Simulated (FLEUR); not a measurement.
# 1 ML V on Ta(001), 1 substrate layers: parallel and opposed starts, part 3 of 3

Does 1 ML V on Ta(001), 1 substrate layers prefer parallel or opposed moments?

FLEUR MaX-R8.1; PBE; all-electron FLAPW film, Dirac cores, scalar-relativistic bands.

So far, largest spin moment in the muffin-tin sphere (μB): step 2 (start 1: ferro +) 1.97; step 3 (order 2, typed as antiferro q=(0,1/2,0) +-) 1.58; step 4 (run 3 (antiferro q=(1/2,1/2,0) +-)) 1.59.

## Step 7: The states side by side

Free energies are divided by the number of seeded atoms, so that cells of unlike size compare. Wavevectors q in the names are fractions of the primitive cell's reciprocal vectors.

Orders:

```
                     start                                  final state  typed order kept  energy over the lowest (meV a seeded atom)  largest sphere moment (μB)  net moment (μB a primitive cell)  mesh matched  CPU time (s)
                   ferro +  ferromagnetic, with opposed induced moments               yes                                           0                       1.973                             1.616           yes         194.1
  antiferro q=(0,1/2,0) +-                            antiferromagnetic               yes                                       76.26                       1.584                                 0           yes         599.4
antiferro q=(1/2,1/2,0) +-                            antiferromagnetic               yes                                       112.6                       1.585                                 0           yes          1489
      no spin polarisation                                 non-magnetic                 -                                       174.6                           0                                 0           yes         81.06
```

## Step 8: Spin–orbit coupling, moments along z

Spin–orbit coupling ties the spins to the lattice and lets orbital moments form.

A new self-consistent run of the start ferro +, with the moments along z.

The input, inp.xml:

```
<?xml version="1.0" encoding="UTF-8" standalone="no"?>
<fleurInput fleurInputVersion="0.39">
   <comment>
      TaV
   </comment>
   <calculationSetup>
      <cutoffs Kmax="3.6" Gmax="10.8" GmaxXC="10.8" numbands="80"/>
      <scfLoop itmax="120" minDistance="0.00002" maxIterBroyd="15" imix="Anderson" alpha="0.03" precondParam="0.0" spinf="2.0" sdNocoIR="T"/>
      <coreElectrons ctail="T" frcor="F" kcrel="0" coretail_lmax="0"/>
      <xcFunctional name="pbe" relativisticCorrections="F"/>
      <magnetism jspins="2"/>
      <soc l_soc="T" theta="0.0" phi="0.0" spav="F"/>
      <expertModes spex="0" secvar="F"/>
      <geometryOptimization l_f="F" forcealpha="1.0" forcemix="BFGS" epsdisp="0.00001" epsforce="0.00001"/>
      <ldaU l_linMix="F" mixParam="0.05" spinf="1.0"/>
   </calculationSetup>
   <cell>
      <bzIntegration valenceElectrons="40.0" mode="hist" fermiSmearingEnergy="0.00110248">
         <kPointListSelection listName="default-1"/>
         <xi:include xmlns:xi="http://www.w3.org/2001/XInclude" href="kpts.xml"> </xi:include>
      </bzIntegration>
      <xi:include xmlns:xi="http://www.w3.org/2001/XInclude" href="sym.xml"> </xi:include>
      <filmLattice scale="1.0" dVac="8.6" dTilda="11.1">
         <bravaisMatrixFilm>
            <row-1>    6.2409339100589758     0.0000000000000000</row-1>
            <row-2>    0.0000000000000000     6.2409339100589758</row-2>
         </bravaisMatrixFilm>
         <vacuumEnergyParameters vacuum="1" spinUp="-.25" spinDown="-.25"/>
         <vacuumEnergyParameters vacuum="2" spinUp="-.25" spinDown="-.25"/>
      </filmLattice>
   </cell>
   <atomSpecies>
      <species name="Tantalum (Ta)" element="Ta" atomicNumber="73">
         <mtSphere radius="2.49" gridPoints="823" logIncrement="0.016"/>
         <atomicCutoffs lmax="10" lnonsphr="8"/>
         <electronConfig flipSpins="F">
            <coreConfig>(1s1/2) (2s1/2) (2p1/2) (2p3/2) (3s1/2) (3p1/2) (3p3/2) (4s1/2) (3d3/2) (3d5/2) (4p1/2) (4p3/2) (4d3/2) (4d5/2)</coreConfig>
            <valenceConfig>(5s1/2) (5p1/2) (5p3/2) (6s1/2) (4f5/2) (4f7/2) (5d3/2) (5d5/2)</valenceConfig>
            <stateOccupation state="(5d3/2)" spinUp="0.600000" spinDown="0.600000"/>
            <stateOccupation state="(5d5/2)" spinUp="0.900000" spinDown="0.900000"/>
         </electronConfig>
         <energyParameters s="6" p="6" d="5" f="5"/>
         <lo type="SCLO" l="0" n="5" eDeriv="0"/>
         <lo type="SCLO" l="1" n="5" eDeriv="0"/>
         <lo type="SCLO" l="3" n="4" eDeriv="0"/>
      </species>
      <species name="Vanadium (1.501" element="V" atomicNumber="23">
         <mtSphere radius="2.49" gridPoints="823" logIncrement="0.015"/>
         <atomicCutoffs lmax="10" lnonsphr="8"/>
         <electronConfig flipSpins="F">
            <coreConfig>(1s1/2) (2s1/2) (2p1/2) (2p3/2)</coreConfig>
            <valenceConfig>(3s1/2) (3p1/2) (3p3/2) (4s1/2) (3d3/2) (3d5/2)</valenceConfig>
            <stateOccupation state="(3d3/2)" spinUp="0.6" spinDown="0.6"/>
            <stateOccupation state="(3d5/2)" spinUp="1.6505" spinDown="0.1495"/>
         </electronConfig>
         <energyParameters s="4" p="4" d="3" f="4"/>
         <lo type="SCLO" l="0" n="3" eDeriv="0"/>
         <lo type="SCLO" l="1" n="3" eDeriv="0"/>
      </species>
   </atomSpecies>
   <atomGroups>
      <atomGroup species="Tantalum (Ta)">
         <filmPos label="                   1">.0000000000 .0000000000 -1.4077308190</filmPos>
         <force calculate="T" relaxXYZ="TTT"/>
      </atomGroup>
      <atomGroup species="Vanadium (1.501">
         <filmPos label="                   2">1.000/2.000 1.000/2.000 1.4077308190</filmPos>
         <force calculate="T" relaxXYZ="TTT"/>
      </atomGroup>
   </atomGroups>
   <output dos="F" band="F" slice="F">
      <bandDOS minEnergy="-.5*Htr" maxEnergy="0.5*Htr" sigma="0.015" storeEVData="T"/>
      <plotting iplot="0" polar="F">
         <plot TwoD="T" vec1="  1.0  0.0  0.0" vec2="  0.0  1.0  0.0" vec3="  0.0  0.0  1.0" zero="  0.0  0.0 -0.5" file="plot"/>
      </plotting>
      <moessbauerParams electricFieldGradient="F" isomerShift="F" coreHyperfine="F" valenceHyperfine="F"/>
   </output>
</fleurInput>
```

The input, crystal.txt:

```
TaV
&input film=T cartesian=F /
3.30256000000  0.00000000000  0.00000000000
0.00000000000  3.30256000000  0.00000000000
0.00000000000  0.00000000000  1.00000000000
1.8897261246
1.0 1.0 1.0

2
73 0.00000000000  0.00000000000  -1.40773081900
23 0.50000000000  0.50000000000  1.40773081900 : 1.501

&soc 0.0000000 0.0000000 /
&kpt div1=8 div2=8 div3=1 gamma=T /
```

Started as:

```sh
$ OMP_NUM_THREADS=1 inpgen -f crystal.txt > inpgen.log  # inp.xml is then edited as shown
$ OMP_NUM_THREADS=1 mpirun -n 4 fleur_MPI > fleur.log
```

Output:

```text
[banner, memory and clock lines left out]
Welcome to FLEUR        (www.flapw.de)
      MaX-Release 8.1          (www.max-centre.eu)

 ========== k-point set info ==========
 Selected k-point list: default-1
 k-point list type: mesh
 0 x 0 x 0
 Number of k points: 20

 [... set-up left out ...]
 Iteration:     1   Distance:      14.68990084 me/bohr^3
 Iteration:     2   Distance:      11.98897981 me/bohr^3
 Iteration:     3   Distance:      10.89088579 me/bohr^3
 Iteration:     4   Distance:       6.01930053 me/bohr^3
 Iteration:     5   Distance:       5.19421606 me/bohr^3
 Iteration:     6   Distance:       5.79575983 me/bohr^3
 Iteration:     7   Distance:       2.73311983 me/bohr^3
 Iteration:     8   Distance:       2.75425212 me/bohr^3
 Iteration:     9   Distance:       2.20712302 me/bohr^3
 Iteration:    10   Distance:       2.02720180 me/bohr^3
[... 26 iterations left out ...]
 Iteration:    37   Distance:       0.00167745 me/bohr^3
 Iteration:    38   Distance:       0.00116231 me/bohr^3
 Iteration:    39   Distance:       0.00030299 me/bohr^3
 Iteration:    40   Distance:       0.00011410 me/bohr^3
 Iteration:    41   Distance:       0.00008883 me/bohr^3
 Iteration:    42   Distance:       0.00002246 me/bohr^3
 Iteration:    43   Distance:       0.00002171 me/bohr^3
 Iteration:    44   Distance:       0.00002189 me/bohr^3
 Iteration:    45   Distance:       0.00002231 me/bohr^3
 Iteration:    46   Distance:       0.00000930 me/bohr^3

 ********************************************************************
 Run finished successfully
 Stop message:
   all done
 ********************************************************************

--- out.xml (last complete iteration) ---
<iteration numberForCurrentRun="   46" overallNumber="   46">
         [... left out ...]
         <bandgap value="0.0000000000" units="eV"/>
         <sumValenceSingleParticleEnergies value="-41.5739891326" units="Htr"/>
         <FermiEnergy value="-0.1247921175" units="Htr"/>
         [... left out ...]
         <magneticMomentsInMTSpheres units="muBohr">
            <globalMagMoment atomType="1" vec="0.00000   0.00000  -0.33964"/>
            <globalMagMoment atomType="2" vec="0.00000   0.00000   1.97470"/>
         </magneticMomentsInMTSpheres>
         <orbitalMomentsInMTSpheres units="muBohr">
            <globalMagMoment atomType="1" vec="0.00000   0.00000   0.05044"/>
            <globalMagMoment atomType="2" vec="0.00000   0.00000  -0.11575"/>
         </orbitalMomentsInMTSpheres>
         [... left out ...]
         <totalEnergy value="   -16575.3207004290" units="Htr">
            <sumOfEigenvalues value="   -10160.9689442060">
               <coreElectrons value="-10119.3949550733"/>
               <valenceElectrons value="-41.5739891326"/>
            </sumOfEigenvalues>
         [... left out ...]
            <freeEnergy value="-16575.3209097543"/>
            <extrapolationTo0K value="-16575.3208050917"/>
         </totalEnergy>
         <densityConvergence units="me/bohr^3">
            <chargeDensity spin="1" distance="0.0000045131"/>
            <chargeDensity spin="2" distance="0.0000079867"/>
            <overallChargeDensity distance="0.0000090416"/>
            <spinDensity distance="0.0000093038"/>
         </densityConvergence>
      </iteration>
```

The job ended after 79 s (4 MPI ranks of Intel Xeon 6975P-C (Granite Rapids), shared host; peak memory 0.47 GiB; 5.3 min of CPU time).

This step gave:

```yaml
free_energy: -451037.4594 eV
program_s_band_gap_on_this_mesh_in_a_metal_only_a_level_spacing: 0 eV
magnetization: 1.626 μB
final_state: ferromagnetic, with opposed induced moments
largest_moment: 1.975 μB
orbital_moment_along_the_spin: -0.1158 μB
```

Orbital moment in the sphere, along the spin axis by atom:

```
atom  orbital moment in the sphere, along the spin axis (μB)
 Ta1                                                   0.050
  V2                                                  -0.116
```

## Step 9: Summary of results

| Property | Result |
| --- | --- |
| lowest state found | ferromagnetic (typed ferro +) |
| largest site spin moment | 1.97 μB |
| next finished state | antiferromagnetic, 76.3 meV a seeded atom higher |
| energy gained by spin polarisation | 175 meV a seeded atom |
| orbital moment on the atom of largest spin, along its spin (spin–orbit run) | -0.116 μB |

What this shows: The lowest state found is ferromagnetic, reached from the start ferro +, with moments up to 1.97 μB. The next finished state costs 76 meV a seeded atom. The orbital moment is antiparallel to the spin, as Hund's third rule has it for a shell under half filled. This is the lowest of 4 finished starts, no proof of the ground state. With one substrate layer the cell is a free-standing, unrelaxed film and no surface.

[Logs and program files are shortened in this print: banners, set-up blocks, solver, clock and traceback lines can be left out without a mark of their own.]

[Logs are printed without paths, hosts, clocks, repeated set-up lines and the standing remarks that a program may print on its own settings, such as how far it seeks lower states.]

[Hosts, paths, dates, database ids (printed as entryN), source tags and the programs' standing remarks are cut or masked in the printed files.]

[Where a cell is said to come from a database of computed structures, the database is the Materials Project.]
